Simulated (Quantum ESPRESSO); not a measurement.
# The (110) face of zinc-blende SiC (14-atom slab): surface electronic structure, part 2 of 5

Wanted: the bands by layer, the work function or ionisation potential, and valence spectra of the (110) face of zinc-blende SiC (14-atom slab).

Quantum ESPRESSO 7.5; DFT, PBEsol, plane waves, ultrasoft GBRV pseudopotentials, scalar-relativistic.

So far: Set-up; Relaxing the atoms.

## 3. Self-consistent run

The self-consistent run comes first.

File scf.in:

```
&control
  calculation = 'scf'
  prefix = 'pes'
  outdir = './tmp'
  pseudo_dir = './pp'
  tprnfor = .true.
/
&system
  ibrav = 0
  nat = 14
  ntyp = 2
  ecutwfc = 40.0
  ecutrho = 200.0
  occupations = 'smearing'
  nbnd = 40
  smearing = 'fd'
  degauss = 0.00147
/
&electrons
  conv_thr = 8.4e-08
  mixing_beta = 0.3
  electron_maxstep = 120
  mixing_mode = 'local-TF'
/
ATOMIC_SPECIES
C 12.0110 c_pbesol_v1.2.uspp.F.UPF
Si 28.0850 si_pbesol_v1.uspp.F.UPF
CELL_PARAMETERS angstrom
 3.082985360 0.000000000 0.000000000
 0.000000000 4.360001050 0.000000000
 0.000000000 0.000000000 23.548955120
ATOMIC_POSITIONS crystal
C 0.500000000 0.239390050 0.695933810
Si 0.000000000 0.044467300 0.685657830
Si 0.500000000 0.495288740 0.632995980
C 0.000000000 0.739785430 0.631385850
Si 0.000000000 0.000000000 0.565459070
C 0.500000000 0.250000000 0.565459070
Si 0.500000000 0.500000000 0.500000000
C 0.000000000 0.750000000 0.500000000
Si 0.000000000 0.000000000 0.434540930
C 0.500000000 0.250000000 0.434540930
Si 0.500000000 0.495288740 0.367004020
C 0.000000000 0.739785430 0.368614150
Si 0.000000000 0.044467300 0.314342170
C 0.500000000 0.239390050 0.304066190
K_POINTS automatic
8 6 1 0 0 0
```

Started as:

```
OMP_NUM_THREADS=1 mpirun -n 4 pw.x -nk 4 -in scf.in > scf.out
```

The program printed:

```text
[banner, memory and clock lines left out]
Program PWSCF v.7.5 starts

          URL

     Message from routine setup:
     using ibrav=0 with symmetry is DISCOURAGED, use correct ibrav instead

     G-vector sticks info

     bravais-lattice index     =            0
     lattice parameter (alat)  =       5.8260  a.u.
     unit-cell volume          =    2136.1232 (a.u.)^3
     number of atoms/cell      =           14
     number of atomic types    =            2
     number of electrons       =        56.00
     number of Kohn-Sham states=           40
     kinetic-energy cutoff     =      40.0000  Ry
     charge density cutoff     =     200.0000  Ry
     scf convergence threshold =      8.4E-08
     mixing beta               =       0.3000
     number of iterations used =            8  local-TF  mixing
     Exchange-correlation= SLA  PW   PSX  PSC
                           (   1   4  10   8   0   0   0)

     celldm(1)=   5.825998  celldm(2)=   0.000000  celldm(3)=   0.000000
     celldm(4)=   0.000000  celldm(5)=   0.000000  celldm(6)=   0.000000

     crystal axes: (cart. coord. in units of alat)
               a(1) = (   1.000000   0.000000   0.000000 )
               a(2) = (   0.000000   1.414214   0.000000 )
               a(3) = (   0.000000   0.000000   7.638361 )

     reciprocal axes: (cart. coord. in units 2 pi/alat)
               b(1) = (  1.000000  0.000000  0.000000 )
               b(2) = (  0.000000  0.707107  0.000000 )
               b(3) = (  0.000000  0.000000  0.130918 )

     PseudoPot. # 1 for C  read from file:
     ./pp/c_pbesol_v1.2.uspp.F.UPF
     Pseudo is Ultrasoft + core correction, Zval =  4.0
     Generated by new atomic code, or converted to UPF format
     Using radial grid of  721 points,  4 beta functions with:
                l(1) =   0
                l(2) =   0
                l(3) =   1
                l(4) =   1
     Q(r) pseudized with  8 coefficients,  rinner =    1.100   1.100   1.100

     PseudoPot. # 2 for Si read from file:
     ./pp/si_pbesol_v1.uspp.F.UPF
     Pseudo is Ultrasoft + core correction, Zval =  4.0
     Generated by new atomic code, or converted to UPF format
     Using radial grid of  899 points,  6 beta functions with:
                l(1) =   0
                l(2) =   0
                l(3) =   1
                l(4) =   1
                l(5) =   2
                l(6) =   2
     Q(r) pseudized with  8 coefficients,  rinner =    0.900   0.900   0.900
                                                       0.900   0.900

     atomic species   valence    mass     pseudopotential
     C                 4.00    12.01100     C ( 1.00)
     Si                4.00    28.08500     Si( 1.00)

      4 Sym. Ops. (no inversion) found

   Cartesian axes

     site n.     atom                  positions (alat units)
         1        C      tau(   1) = (   0.5000000   0.3385488   5.3157937  )
         2        Si     tau(   2) = (   0.0000000   0.0628863   5.2373020  )
         3        Si     tau(   3) = (   0.5000000   0.7004443   4.8350518  )
         4        C      tau(   4) = (   0.0000000   1.0462149   4.8227530  )
         5        Si     tau(   5) = (   0.0000000   0.0000000   4.3191805  )
         6        C      tau(   6) = (   0.5000000   0.3535535   4.3191805  )
         7        Si     tau(   7) = (   0.5000000   0.7071070   3.8191805  )
         8        C      tau(   8) = (   0.0000000   1.0606605   3.8191805  )
         9        Si     tau(   9) = (   0.0000000   0.0000000   3.3191805  )
        10        C      tau(  10) = (   0.5000000   0.3535535   3.3191805  )
        11        Si     tau(  11) = (   0.5000000   0.7004443   2.8033092  )
        12        C      tau(  12) = (   0.0000000   1.0462149   2.8156079  )
        13        Si     tau(  13) = (   0.0000000   0.0628863   2.4010590  )
        14        C      tau(  14) = (   0.5000000   0.3385488   2.3225673  )

     number of k points=    20  Fermi-Dirac smearing, width (Ry)=  0.0015
                       cart. coord. in units 2pi/alat
        k(    1) = (   0.0000000   0.0000000   0.0000000), wk =   0.0416667
        k(    2) = (   0.0000000   0.1178511   0.0000000), wk =   0.0833333
        k(    3) = (   0.0000000   0.2357022   0.0000000), wk =   0.0833333
        k(    4) = (   0.0000000  -0.3535533   0.0000000), wk =   0.0416667
        k(    5) = (   0.1250000   0.0000000   0.0000000), wk =   0.0833333
        k(    6) = (   0.1250000   0.1178511   0.0000000), wk =   0.1666667
        k(    7) = (   0.1250000   0.2357022   0.0000000), wk =   0.1666667
        k(    8) = (   0.1250000  -0.3535533   0.0000000), wk =   0.0833333
        k(    9) = (   0.2500000   0.0000000   0.0000000), wk =   0.0833333
        k(   10) = (   0.2500000   0.1178511   0.0000000), wk =   0.1666667
        k(   11) = (   0.2500000   0.2357022   0.0000000), wk =   0.1666667
        k(   12) = (   0.2500000  -0.3535533   0.0000000), wk =   0.0833333
        k(   13) = (   0.3750000   0.0000000   0.0000000), wk =   0.0833333
        k(   14) = (   0.3750000   0.1178511   0.0000000), wk =   0.1666667
        k(   15) = (   0.3750000   0.2357022   0.0000000), wk =   0.1666667
        k(   16) = (   0.3750000  -0.3535533   0.0000000), wk =   0.0833333
        k(   17) = (  -0.5000000   0.0000000   0.0000000), wk =   0.0416667
        k(   18) = (  -0.5000000   0.1178511   0.0000000), wk =   0.0833333
        k(   19) = (  -0.5000000   0.2357022   0.0000000), wk =   0.0833333
        k(   20) = (  -0.5000000  -0.3535533   0.0000000), wk =   0.0416667

     Dense  grid:   102043 G-vectors     FFT dimensions: (  27,  40, 216)

     Smooth grid:    73097 G-vectors     FFT dimensions: (  24,  36, 180)

     Initial potential from superposition of free atoms

     starting charge      55.9952, renormalised to      56.0000

     negative rho (up, down):  7.813E-04 0.000E+00
     Starting wfcs are   56 randomized atomic wfcs

     per-process dynamical memory:   119.9 Mb

     Self-consistent Calculation

     iteration #  1     ecut=    40.00 Ry     beta= 0.30
     Davidson diagonalization with overlap
     ethr =  1.00E-02,  avg # of iterations =  3.4

     negative rho (up, down):  6.976E-05 0.000E+00

     total energy              =    -147.50287041 Ry
     estimated scf accuracy    <       3.49538313 Ry

     iteration #  2     ecut=    40.00 Ry     beta= 0.30
     Davidson diagonalization with overlap
     ethr =  6.24E-03,  avg # of iterations =  1.0

     negative rho (up, down):  1.471E-07 0.000E+00

     total energy              =    -146.85109904 Ry
[...]
negative rho (up, down):  1.229E-03 0.000E+00

     total energy              =    -147.12757481 Ry
     estimated scf accuracy    <       0.00019187 Ry

     iteration # 13     ecut=    40.00 Ry     beta= 0.30
     Davidson diagonalization with overlap
     ethr =  3.43E-07,  avg # of iterations =  5.1

     negative rho (up, down):  1.050E-03 0.000E+00

     total energy              =    -147.12760365 Ry
     estimated scf accuracy    <       0.00033154 Ry

     iteration # 14     ecut=    40.00 Ry     beta= 0.30
     Davidson diagonalization with overlap
     ethr =  3.43E-07,  avg # of iterations =  3.6

     negative rho (up, down):  1.178E-03 0.000E+00

     total energy              =    -147.12761550 Ry
     estimated scf accuracy    <       0.00005357 Ry

     iteration # 15     ecut=    40.00 Ry     beta= 0.30
     Davidson diagonalization with overlap
     ethr =  9.57E-08,  avg # of iterations =  2.0

     negative rho (up, down):  1.126E-03 0.000E+00

     total energy              =    -147.12762485 Ry
     estimated scf accuracy    <       0.00000588 Ry

     iteration # 16     ecut=    40.00 Ry     beta= 0.30
     Davidson diagonalization with overlap
     ethr =  1.05E-08,  avg # of iterations =  2.0

     negative rho (up, down):  1.090E-03 0.000E+00

     total energy              =    -147.12762269 Ry
     estimated scf accuracy    <       0.00000696 Ry

     iteration # 17     ecut=    40.00 Ry     beta= 0.30
     Davidson diagonalization with overlap
     ethr =  1.05E-08,  avg # of iterations =  2.0

     negative rho (up, down):  1.072E-03 0.000E+00

     total energy              =    -147.12762378 Ry
     estimated scf accuracy    <       0.00000045 Ry

     iteration # 18     ecut=    40.00 Ry     beta= 0.30
     Davidson diagonalization with overlap
     ethr =  8.07E-10,  avg # of iterations =  2.2

     negative rho (up, down):  1.074E-03 0.000E+00

     total energy              =    -147.12762391 Ry
     estimated scf accuracy    <       0.00000011 Ry

     iteration # 19     ecut=    40.00 Ry     beta= 0.30
     Davidson diagonalization with overlap
     ethr =  1.98E-10,  avg # of iterations =  2.1

     negative rho (up, down):  1.070E-03 0.000E+00

     total energy              =    -147.12762392 Ry
     estimated scf accuracy    <       0.00000009 Ry

     iteration # 20     ecut=    40.00 Ry     beta= 0.30
     Davidson diagonalization with overlap
     ethr =  1.55E-10,  avg # of iterations =  2.0

     negative rho (up, down):  1.065E-03 0.000E+00

     End of self-consistent calculation

          k = 0.0000 0.0000 0.0000 (  9107 PWs)   bands (ev):

   -14.2524 -13.7272 -12.6407 -11.1170  -9.8609  -9.3171  -9.2924  -6.7028
    -6.3142  -5.6166  -4.5320  -4.1545  -3.9816  -2.8261  -2.6426  -2.1569
    -2.1515  -1.8757  -1.5515  -1.2062  -0.3640  -0.3587  -0.3390   0.2296
     0.6700   0.9354   1.0308   1.1706   2.7948   3.5880   4.3386   4.6552
     4.9345   5.9835   6.5851   6.6525   6.7900   7.6333   7.8560   7.9577

          k = 0.0000 0.1179 0.0000 (  9077 PWs)   bands (ev):

   -14.0725 -13.5527 -12.4840 -11.0249 -10.1591 -10.0094  -9.9341  -6.2849
    -6.1385  -5.7791  -5.1491  -3.5756  -3.4905  -3.0789  -2.0765  -2.0156
    -1.8692  -1.7504  -1.5569  -1.1141  -0.4432  -0.3492   0.0105   0.1302
     0.4659   0.6394   0.8582   1.2084   3.0495   3.8075   4.3646   4.5605
     5.1782   6.1897   6.6895   6.8519   6.9731   7.4123   7.4269   7.7362

          k = 0.0000 0.2357 0.0000 (  9102 PWs)   bands (ev):

   -13.5387 -13.0389 -12.0398 -11.4723 -11.1010 -10.7944 -10.5539  -6.6945
    -6.5190  -5.2840  -4.8361  -4.0699  -2.9246  -2.0121  -1.8594  -1.6078
    -1.4139  -1.3967  -0.8713  -0.7735  -0.3791  -0.2932  -0.2118  -0.1433
     0.0222   0.0386   0.9854   1.0774   3.6018   4.0222   4.3960   4.8191
     5.7940   6.6958   6.7546   6.9854   7.1911   7.3215   7.5374   7.6461

          k = 0.0000-0.3536 0.0000 (  9092 PWs)   bands (ev):

   -12.7489 -12.5818 -12.3392 -12.0438 -11.3901 -11.2496 -10.6779  -6.8787
[...]
k = 0.1250 0.0000 0.0000 (  9095 PWs)   bands (ev):

[...]
k = 0.1250 0.1179 0.0000 (  9094 PWs)   bands (ev):

[...]
k = 0.1250 0.2357 0.0000 (  9107 PWs)   bands (ev):

[...]
k = 0.1250-0.3536 0.0000 (  9118 PWs)   bands (ev):

[...]
k = 0.2500 0.0000 0.0000 (  9118 PWs)   bands (ev):

[...]
k = 0.2500 0.1179 0.0000 (  9130 PWs)   bands (ev):

[...]
k = 0.2500 0.2357 0.0000 (  9117 PWs)   bands (ev):

[...]
k = 0.2500-0.3536 0.0000 (  9154 PWs)   bands (ev):

[...]
k = 0.3750 0.0000 0.0000 (  9172 PWs)   bands (ev):

[...]
k = 0.3750 0.1179 0.0000 (  9161 PWs)   bands (ev):

[...]
k = 0.3750 0.2357 0.0000 (  9127 PWs)   bands (ev):

[...]
k = 0.3750-0.3536 0.0000 (  9114 PWs)   bands (ev):

[...]
k =-0.5000 0.0000 0.0000 (  9168 PWs)   bands (ev):

[...]
k =-0.5000 0.1179 0.0000 (  9164 PWs)   bands (ev):

[...]
k =-0.5000 0.2357 0.0000 (  9120 PWs)   bands (ev):

[...]
-3.3684  -2.9687  -2.1379  -2.1061  -1.9934  -1.5977  -1.0504  -0.9027
    -0.8208  -0.6130   1.2640   1.5320   2.7944   2.9497   4.8351   5.1783
     5.5027   5.7951   6.5268   6.7981   7.1974   8.2541   8.3446   8.5917

          k =-0.5000-0.3536 0.0000 (  9132 PWs)   bands (ev):

   -10.7486 -10.5759 -10.3288 -10.1305  -9.5944  -9.3383  -8.8797  -7.6733
    -7.3837  -7.3361  -6.7526  -6.4025  -6.1040  -5.8638  -3.7778  -3.5908
    -3.2686  -3.1603  -2.4339  -1.9137  -1.8349  -1.7499  -1.0346  -0.6093
    -0.5533  -0.3432   1.3250   1.6072   3.0377   3.3088   5.7798   6.1755
     6.2867   6.5740   7.2459   7.5724   7.6126   7.8671   8.1504   8.1912

     the Fermi energy is     1.5862 ev

!    total energy              =    -147.12762393 Ry
     estimated scf accuracy    <          6.2E-09 Ry
     smearing contrib. (-TS)   =      -0.00009459 Ry
     internal energy E=F+TS    =    -147.12752934 Ry

     The total energy is F=E-TS. E is the sum of the following terms:
     one-electron contribution =   -1793.81919803 Ry
     hartree contribution      =     915.54900808 Ry
     xc contribution           =     -55.98631424 Ry
     ewald contribution        =     787.12897485 Ry

     convergence has been achieved in  20 iterations

     negative rho (up, down):  1.065E-03 0.000E+00

     Forces acting on atoms (cartesian axes, Ry/au):

     atom    1 type  1   force =     0.00000000    0.00094265    0.00037815
     atom    2 type  2   force =     0.00000000    0.00052168    0.00033693
     atom    3 type  2   force =     0.00000000   -0.00028799   -0.00059924
     atom    4 type  1   force =     0.00000000   -0.00020589    0.00090460
     atom    5 type  2   force =     0.00000000    0.00345534   -0.00934690
     atom    6 type  1   force =     0.00000000    0.00267644    0.00488205
     atom    7 type  2   force =     0.00000000   -0.00794305    0.00000000
     atom    8 type  1   force =     0.00000000   -0.00626142    0.00000000
     atom    9 type  2   force =     0.00000000    0.00345534    0.00934690
     atom   10 type  1   force =     0.00000000    0.00267644   -0.00488205
     atom   11 type  2   force =     0.00000000   -0.00028799    0.00059924
     atom   12 type  1   force =    -0.00000000   -0.00020589   -0.00090460
     atom   13 type  2   force =     0.00000000    0.00052168   -0.00033693
     atom   14 type  1   force =     0.00000000    0.00094265   -0.00037815

     Total force =     0.019192     Total SCF correction =     0.000073

     XML data file, charge density, pseudopotentials, collected wavefunctions

                                        0.00s GPU  (     504 calls)
```

The job ended after 99 s (4 MPI ranks of Arm Neoverse V1, shared host).

## 4. Planar potential and vacuum level

pp.x writes the bare plus Hartree potential and average.x takes its planar mean, whose flat part in the vacuum is the vacuum level.

File pp.in:

```
&inputpp
  prefix = 'pes'
  outdir = './tmp'
  filplot = 'v.dat'
  plot_num = 11
/
```

File average.in:

```
1
v.dat
1.0
400
3
3.779
```

Started as:

```
OMP_NUM_THREADS=1 pp.x -in pp.in > pp.out
OMP_NUM_THREADS=1 average.x < average.in > average.out
```

The program printed:

```text
[banner, memory and clock lines left out]
Program POST-PROC v.7.5 starts

          URL

     ./tmp/pes.save/

     IMPORTANT: XC functional enforced from input :
     Exchange-correlation= PBESOL
                           (   1   4  10   8   0   0   0)
     Any further DFT definition will be discarded
     Please, verify this is what you really want

     G-vector sticks info

     negative rho (up, down):  1.065E-03 0.000E+00

     Calling punch_plot, plot_num =  11
     Writing data to file  v.dat
     Message from routine chdens:
     namelist plot not found or invalid, exiting
```

It took 2 s on 1 MPI rank.

Numbers from this step:

| Quantity | Value |
| --- | --- |
| work function, upper face | 5.453 eV |
| work function, lower face | 5.453 eV |

The planar mean, electrostatic potential oscillates, so the rows of the table below give means over windows of 1.53 Å about each position, cut where the curve ends. Its maxima inside the range that stand out by 2 % of the span (Å: eV): 7.9: -6.55, 9.4: -3.13, 11.0: -3.46, 12.5: -3.46, 14.1: -3.13, 15.6: -6.55. Its minima: 7.3: -11.4, 8.7: -13.0, 10.2: -12.5, 11.8: -12.6, 13.3: -12.5, 14.9: -13.0, 16.2: -11.4.

From the Fermi level. Planar mean, electrostatic potential against z; means over each step:

```csv
z (Å),"planar mean, electrostatic potential (eV)"
0.77,5.45
2.29,5.45
3.82,5.45
5.35,5.15
6.88,-4.69
8.41,-9.29
9.95,-7.78
11.47,-7.94
13.00,-7.91
14.53,-8.06
16.06,-8.22
17.59,3.71
19.12,5.43
20.65,5.45
22.18,5.45
```

(Part 2 of 5 ends here.)

[Logs are printed without paths, hosts, clocks, repeated set-up lines and the standing remarks that a program may print on its own settings, such as how far it seeks lower states.]

[Hosts, paths, dates, database ids (printed as entryN), source tags and the programs' standing remarks are cut or masked in the printed files.]

[Maps of the electrostatic potential energy from the unnamed code leave out the sawtooth potential of an applied field or a dipole correction, so their vacuum need not be flat; work functions include it.]
